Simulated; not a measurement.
# Decaying states in the gap of TlNO3

Wanted: the relaxed cell of TlNO3, its band edges and its decay constants. It is built by putting N for P, O for S in the TlPS3 structure of space group Immm, with the volume rescaled by atomic radii. The parent structure comes from the Materials Project.

Calculated with an electronic-structure code; LDA DFT, plane waves, PAW files, in the first sound run; inputs show where later runs differ.

Report form: the programs' logs are mostly left out.

The structure was built from a prototype and need not be the compound's stable phase.

### Step 1. The structure

Symmetry: Immm, No. 71, orthorhombic system. Conventional cell: a = 5.876 Å, b = 6.790 Å, c = 7.631 Å, α = 90.00°, β = 90.00°, γ = 90.00°. Nearest to Tl lie 4 O at 2.83 Å. N has 4 O at 1.66 to 1.80 Å nearest. O has 1 N at 1.66 Å nearest. Nearest to O lie 2 N at 1.80 Å. It derives from TlPS3. N for P, O for S in the TlPS3 structure of space group Immm. Farther neighbours and most contacts between anions are not listed.

### Step 2. Cell and atoms at rest

The substituted atoms don't fit the parent's cell, so cell and atoms relax together. A small smearing keeps the run stable in case the gap closes on the way.

Contents of input.yaml:

```yaml
crystal:
  lattice:
    - [-2.9380318657, 3.3947894626, 3.8157498588]
    - [2.9380318657, -3.3947894626, 3.8157498588]
    - [2.9380318657, 3.3947894626, -3.8157498588]
  atoms:
    - { symbol: Tl, position: [0.26042028, 0.0, 0.26042028] }
    - { symbol: Tl, position: [0.73957972, 0.0, 0.73957972] }
    - { symbol: "N", position: [0.33745806, 0.33745806, 0.0] }
    - { symbol: "N", position: [0.66254194, 0.66254194, 0.0] }
    - { symbol: O, position: [0.22294754, 0.98284965, 0.75990211] }
    - { symbol: O, position: [0.77705246, 0.53695457, 0.75990211] }
    - { symbol: O, position: [0.30765998, 0.5, 0.80765998] }
    - { symbol: O, position: [0.69234002, 0.5, 0.19234002] }
    - { symbol: O, position: [0.77705246, 0.01715035, 0.24009789] }
    - { symbol: O, position: [0.22294754, 0.46304543, 0.24009789] }
kpoints:
  mp_grid: { grid: [6, 6, 6] }
scf:
  occupations: { method: gaussian, width: 0.03 }
hamiltonian:
  xc: lda
output:
  forces: true
  stress: true
relax:
  f_tol: 0.02
  max_steps: 60
  cell: {}
```

The run is started by

```sh
$ dft run input.yaml --threads 2 --pin off --max-ram 4096MiB --backend cpu --events-out ev --progress --plain --runs-dir out
```

Elapsed: 1.7 min, on 2 threads of Intel Xeon Platinum 8375C at 2.90GHz (Ice Lake), shared host; peak memory 0.61 GiB.

Step by step:

```
step  energy less that of the first step (eV)  largest force component (eV/Å)  pressure (GPa)  volume (Å³)
   1                                   0.0000                          5.3414          -23.33       152.23
   2                                  -6.2773                          5.3404          -15.88       136.93
   3                                 -10.1384                          1.6936            6.86       130.11
   4                                 -10.3912                          1.0733            4.84       131.32
   5                                 -10.5700                          1.5360            1.98       146.26
   6                                 -10.6661                          0.0596            0.68       146.27
   7                                 -10.6630                          0.0369            0.11       147.94
   8                                 -10.6614                          0.0200            0.04       148.42
   9                                 -10.6613                          0.0122           -0.04       148.46
 10*                                 -10.6543                          0.0190           -0.16       148.46
  11                                 -10.6579                          0.0202            0.04       148.01
  12                                 -10.6572                          0.0150            0.04       148.16
  13                                 -10.6573                          0.0087            0.02       148.16
  14                                 -10.6569                          0.0021            0.00       148.25
 15*                                 -10.6578                          0.0018            0.01       148.25
  16                                 -10.6568                          0.0069           -0.02       148.41
 17*                                 -10.6580                          0.0074            0.00       148.41
```

Relaxation steps marked * repeat the geometry before them on a plane-wave basis chosen anew for their cell, so energy and pressure can jump there.

Forces are held to the 8 operations that the run works with; a distortion that breaks them can't arise in this run.

```
conventional cell, symmetrised  before  after  change
                         a (Å)   5.876  5.547  -5.6 %
                         b (Å)   6.790  6.971  +2.7 %
                         c (Å)   7.631  7.676  +0.6 %
              volume (Å³/atom)   15.22  14.84  -2.5 %
```

The atoms that moved most (Å, as changes of fractional coordinates times the final cell):

```
atom      dx      dy      dz  length
  O5   0.247   0.000   0.380   0.453
 O10  -0.247   0.000   0.380   0.453
  O6   0.247   0.000  -0.380   0.453
  O9  -0.247   0.000  -0.380   0.453
  O7   0.000   0.241   0.000   0.241
  O8   0.000  -0.241   0.000   0.241
  N4   0.000   0.000  -0.111   0.111
  N3   0.000   0.000   0.111   0.111
```

Final coordinates:

```
Tl N O
1.0
    -2.77351    3.48559    3.83798
     2.77351   -3.48559    3.83798
     2.77351    3.48559   -3.83798
Tl N O
2 2 6
Direct
  0.25327 0.00000 0.25327
  0.74673 0.00000 0.74673
  0.35198 0.35198 0.00000
  0.64802 0.64802 0.00000
  0.27247 0.07689 0.80442
  0.72753 0.53196 0.80442
  0.34224 0.50000 0.84224
  0.65776 0.50000 0.15776
  0.72753 0.92311 0.19558
  0.27247 0.46804 0.19558
```

Numbers from this step:

```
free energy  : -26359.3711 eV
Fermi energy : 5.337 eV
pressure     : -0.004896 GPa
```

The largest force component on a free atom ends at 0.0074 eV/Å.

### Step 3. Band edges

The energy window and the wavevectors of the next steps follow from the band edges, so these are searched first, off the mesh as well.

Contents of input.yaml:

```yaml
crystal:
  lattice:
    - [-2.7735084692, 3.4855908255, 3.8379818548]
    - [2.7735084692, -3.4855908255, 3.8379818548]
    - [2.7735084692, 3.4855908255, -3.8379818548]
  atoms:
    - { symbol: Tl, position: [0.2532719761, 0.0, 0.2532719761] }
    - { symbol: Tl, position: [0.7467280239, 0.0, 0.7467280239] }
    - { symbol: "N", position: [0.3519822755, 0.3519822755, 0.0] }
    - { symbol: "N", position: [0.6480177245, 0.6480177245, 0.0] }
    - { symbol: O, position: [0.272465772, 1.0768894852, 0.8044237133] }
    - { symbol: O, position: [0.727534228, 0.5319579413, 0.8044237133] }
    - { symbol: O, position: [0.3422388478, 0.5, 0.8422388478] }
    - { symbol: O, position: [0.6577611522, 0.5, 0.1577611522] }
    - { symbol: O, position: [0.727534228, -0.0768894852, 0.1955762867] }
    - { symbol: O, position: [0.272465772, 0.4680420587, 0.1955762867] }
kpoints:
  mp_grid: { grid: [6, 6, 6] }
  band_path: { path: [VBM, CBM], npoints: 30 }
scf:
  occupations: { method: fixed }
hamiltonian:
  xc: lda
output:
  eigenvalues: true
  write_potential: true
  write_density: true
  volumetric_format: npy
```

Wall time 24 s (2 threads); peak memory 0.57 GiB; 48 s of CPU time.

This step gave:

- Fermi energy: 3.966 eV
- gap on the k-mesh: 2.742 eV
- gap on path: 2.741 eV, by band count; negative where bands overlap
- direct gap on path: 3.081 eV
- edge places on path: 0, 0.5788 1/A along the path

The electronic bands at the labelled points (eV, zero at the Fermi level (highest filled level under fixed occupations); v1 is the highest filled band, c1 the lowest empty one):

```
  point     v4     v3     v2     v1    c1    c2    c3    c4
    VBM  -0.67  -0.64  -0.31   0.00  3.14  4.12  4.34  4.36
halfway  -0.74  -0.66  -0.37  -0.19  2.93  3.97  4.37  4.54
    CBM  -0.75  -0.65  -0.44  -0.34  2.74  3.68  4.43  4.84
```

The searched edges give 2.74 eV, as on the mesh.

### Step 4. Decaying states in the gap

This step: LDA DFT, plane waves, PAW files; complex bands by layer matching along the plane's normal.

The same crystal is laid in a cell whose first two vectors span the (001) plane (indices of the standard conventional cell, whose axes can be ordered otherwise than in the bulk input). At fixed energy and wavevector in the plane the solver finds all kz, real and complex. A few wavevectors are listed, (0, 0) and (-0.5, 0) in units of the plane's reciprocal vectors; the slowest state needn't be among them.

Contents of input.yaml:

```yaml
crystal:
  lattice:
    - [5.547016938, 0.0, 0.0]
    - [0.0, 6.971181651, 0.0]
    - [2.773508469, 3.485590826, 3.837981855]
  atoms:
    - { symbol: Tl, position: [0.0, 0.2532719761, 0.0] }
    - { symbol: Tl, position: [0.0, 0.7467280239, 0.0] }
    - { symbol: "N", position: [0.6480177245, 0.6480177245, 0.703964551] }
    - { symbol: "N", position: [0.3519822755, 0.3519822755, 0.296035449] }
    - { symbol: O, position: [0.5319579413, 0.727534228, 0.544931544] }
    - { symbol: O, position: [0.0768894852, 0.272465772, 0.4550684561] }
    - { symbol: O, position: [0.5, 0.3422388478, 0.0] }
    - { symbol: O, position: [0.5, 0.6577611522, 0.0] }
    - { symbol: O, position: [0.4680420587, 0.272465772, 0.455068456] }
    - { symbol: O, position: [0.9231105148, 0.727534228, 0.5449315439] }
kpoints:
  mp_grid: { grid: [6, 6, 6] }
scf:
  occupations: { method: fixed }
hamiltonian:
  xc: lda
output:
  eigenvalues: true
  transmission:
    leads: [[0, 0]]
    kpoints: [[0.0, 0.0], [-0.5, 0.0]]
    e_range: [-1.0, 3.74]
    de: 0.08
```

Elapsed: 92 s, on 2 threads; peak memory 1.2 GiB; 2.4 min of CPU time.

Numbers from this step:

| Property | Result |
| --- | --- |
| level to which the leads are filled | 1.371 eV from the Fermi level |
| decay constant at the filling level, zone centre | 0.4401 Å⁻¹ |
| decay constant at the filling level, slowest listed point | 0.3837 Å⁻¹ |

K parallel (0, 0); values up to 1.5 1/Å, a degenerate pair printed once or twice; energies at which all values exceed this have no row. Table of Im kz of the slowest decaying states by energy, zero at the highest filled level on the SCF mesh:

```
energy (eV)  decay 1 (Å⁻¹)  decay 2 (Å⁻¹)  decay 3 (Å⁻¹)  decay 4 (Å⁻¹)
      -1.00          0.144          0.287          0.406          0.464
      -0.84          0.272          0.367          0.372          0.417
      -0.60          0.202          0.358          0.377          0.414
      -0.44          0.189          0.220          0.385          0.478
      -0.28          0.320          0.345          0.575          0.657
      -0.04          0.268          0.395          0.469          0.649
       0.12          0.391          0.417          0.524          0.630
       0.36          0.439          0.495          0.583          0.611
       0.52          0.449          0.534          0.604          0.612
       0.68          0.455          0.560          0.599          0.637
       0.92          0.457          0.585          0.593          0.666
       1.08          0.455          0.589          0.596          0.662
       1.24          0.449          0.584          0.605          0.643
       1.48          0.434          0.574          0.614          0.616
       1.64          0.421          0.567          0.597          0.618
       1.80          0.403          0.558          0.579          0.622
       2.04          0.369          0.542          0.550          0.625
       2.20          0.337          0.529          0.530          0.626
       2.36          0.295          0.511          0.515          0.627
       2.60          0.191          0.483          0.490          0.627
       2.76          0.467          0.470          0.627          0.760
       3.00         0.0508          0.436          0.444          0.625
       3.16         0.0577          0.408          0.428          0.624
       3.32         0.0557          0.375          0.410          0.623
       3.56          0.312          0.375          0.620          0.761
       3.72          0.256          0.341          0.618          0.759
```

K parallel (-0.5, 0); values up to 1.5 1/Å, a degenerate pair printed once or twice; energies at which all values exceed this have no row. Im kz of the slowest decaying states against energy, zero at the highest filled level on the SCF mesh:

```
energy (eV)  decay 1 (Å⁻¹)  decay 2 (Å⁻¹)  decay 3 (Å⁻¹)  decay 4 (Å⁻¹)
      -1.00         0.0889          0.192          0.362          0.446
      -0.84          0.148          0.340          0.471          0.909
      -0.60          0.199          0.257          0.437          0.937
      -0.44          0.374          0.460          0.931          0.964
      -0.28         0.0861          0.390          0.556          0.926
      -0.04          0.219          0.583          0.650          0.920
       0.12          0.237          0.263          0.663          0.698
       0.36          0.307          0.346          0.747          0.773
       0.52          0.328          0.389          0.803          0.809
       0.68          0.345          0.423          0.781          0.837
       0.92          0.363          0.464          0.758          0.847
       1.08          0.372          0.488          0.746          0.851
       1.24          0.379          0.509          0.734          0.853
       1.48          0.385          0.538          0.671          0.763
       1.64          0.388          0.556          0.623          0.787
       1.80          0.389          0.572          0.582          0.802
       2.04          0.388          0.522          0.596          0.819
       2.20          0.388          0.478          0.611          0.827
       2.36          0.401          0.417          0.626          0.826
       2.60          0.366          0.649          0.810          0.843
       2.76          0.332          0.664          0.798          0.848
       3.00          0.224          0.294          0.688          0.776
       3.16          0.291          0.706          0.758          0.858
       3.32          0.276          0.725          0.737          0.861
       3.56         0.0701          0.242          0.698          0.758
       3.72         0.0755          0.212          0.666          0.783
```

At the listed wavevectors the last open channel is at -0.04 eV and the next at +2.76 eV on the grid. At +1.40 eV, the grid energy nearest the filling level (the middle of the gap on the SCF mesh), the slowest state at the listed wavevectors decays with κ = 0.384 Å⁻¹, its amplitude falling by e over 2.6 Å. Through 1 nm of this crystal that state's transmission falls by exp(−2 × 0.384 Å⁻¹ × 10 Å) = 4.6e-4.

### Step 5. Decay over the two-dimensional zone

The listed points could miss the slowest state, so one energy near mid-gap is solved on a mesh of 8×8.

Changes to input.yaml since step 4:

```diff
@@ -24,6 +24,2 @@
   eigenvalues: true
-  transmission:
-    leads: [[0, 0]]
-    kpoints: [[0.0, 0.0], [-0.5, 0.0]]
-    e_range: [-1.0, 3.74]
-    de: 0.08
+  transmission: { leads: [[0, 0]], kmesh: [8, 8], e_range: [1.37, 1.38], de: 0.05 }
```

Run time: 52 s. Hardware: 2 threads; peak memory 1.1 GiB; 1.7 min of CPU time.

This step gave:

- least decay constant on the mesh: 0.3829 Å⁻¹

Slowest decay constant (1/Å; 0 where a channel is open) over k1 and k2. At 1.3700 eV from the Fermi level.

Ten even steps from '_' (0.383) to '@' (0.471):
```
==++##%%@@%%##++
::--++##%%##++--
__..++######++..
__..++******++..
__..++######++..
::--++##%%##++--
==++##%%@@%%##++
++**%%@@@@@@%%**
```
Columns: k1 (b1) from -0.5 to 0.375; rows upwards: k2 (b2) from -0.5 to 0.375.

The least value on the mesh is 0.383 Å⁻¹ at +1.37 eV. At that energy the listed points give about 0.383 Å⁻¹ by interpolation, so the mesh holds no clearly slower state.

### Step 6. Band edges at another level, cutoff 1800 eV

This step: LDA DFT, plane waves, JTH PAW files.

The edges again with JTH files, at the same atoms. Against that run the cutoff is 1800 eV against 420.

Contents of input.yaml:

```yaml
crystal:
  lattice:
    - [-2.7735084692, 3.4855908255, 3.8379818548]
    - [2.7735084692, -3.4855908255, 3.8379818548]
    - [2.7735084692, 3.4855908255, -3.8379818548]
  atoms:
    - { symbol: Tl, position: [0.2532719761, 0.0, 0.2532719761] }
    - { symbol: Tl, position: [0.7467280239, 0.0, 0.7467280239] }
    - { symbol: "N", position: [0.3519822755, 0.3519822755, 0.0] }
    - { symbol: "N", position: [0.6480177245, 0.6480177245, 0.0] }
    - { symbol: O, position: [0.272465772, 1.0768894852, 0.8044237133] }
    - { symbol: O, position: [0.727534228, 0.5319579413, 0.8044237133] }
    - { symbol: O, position: [0.3422388478, 0.5, 0.8422388478] }
    - { symbol: O, position: [0.6577611522, 0.5, 0.1577611522] }
    - { symbol: O, position: [0.727534228, -0.0768894852, 0.1955762867] }
    - { symbol: O, position: [0.272465772, 0.4680420587, 0.1955762867] }
kpoints:
  mp_grid: { grid: [6, 6, 6] }
  band_path: { path: [VBM, CBM], npoints: 30 }
scf:
  occupations: { method: fixed }
hamiltonian:
  xc: lda
  pseudopotentials: { kind: paw, source: jth }
output:
  eigenvalues: true
```

The job ended after 3.3 min (2 threads; peak memory 2.4 GiB).

This step gave:

| Quantity | Value |
| --- | --- |
| free energy | -26237.6905 eV |
| Fermi energy | 3.704 eV |
| gap on the k-mesh | 2.740 eV |
| gap on path | 2.739 eV, by band count; negative where bands overlap |
| direct gap on path | 3.093 eV |
| edge places on path | 0, 0.5771 1/A along the path |

The electronic bands at the labelled points (eV, zero at the Fermi level (highest filled level under fixed occupations); v1 is the highest filled band, c1 the lowest empty one):

```
  point     v4     v3     v2     v1    c1    c2    c3    c4
    VBM  -0.66  -0.63  -0.32   0.00  3.14  4.12  4.32  4.36
halfway  -0.74  -0.66  -0.37  -0.20  2.93  3.98  4.35  4.54
    CBM  -0.78  -0.64  -0.42  -0.35  2.74  3.69  4.40  4.84
```

The searched edges give 2.74 eV, against 2.74 eV on the mesh.

[end of part 1 of 2]

[Logs are printed without paths, hosts, clocks, repeated set-up lines and the standing remarks that a program may print on its own settings, such as how far it seeks lower states.]

[Hosts, paths, dates, database ids (printed as entryN), source tags and the programs' standing remarks are cut or masked in the printed files.]
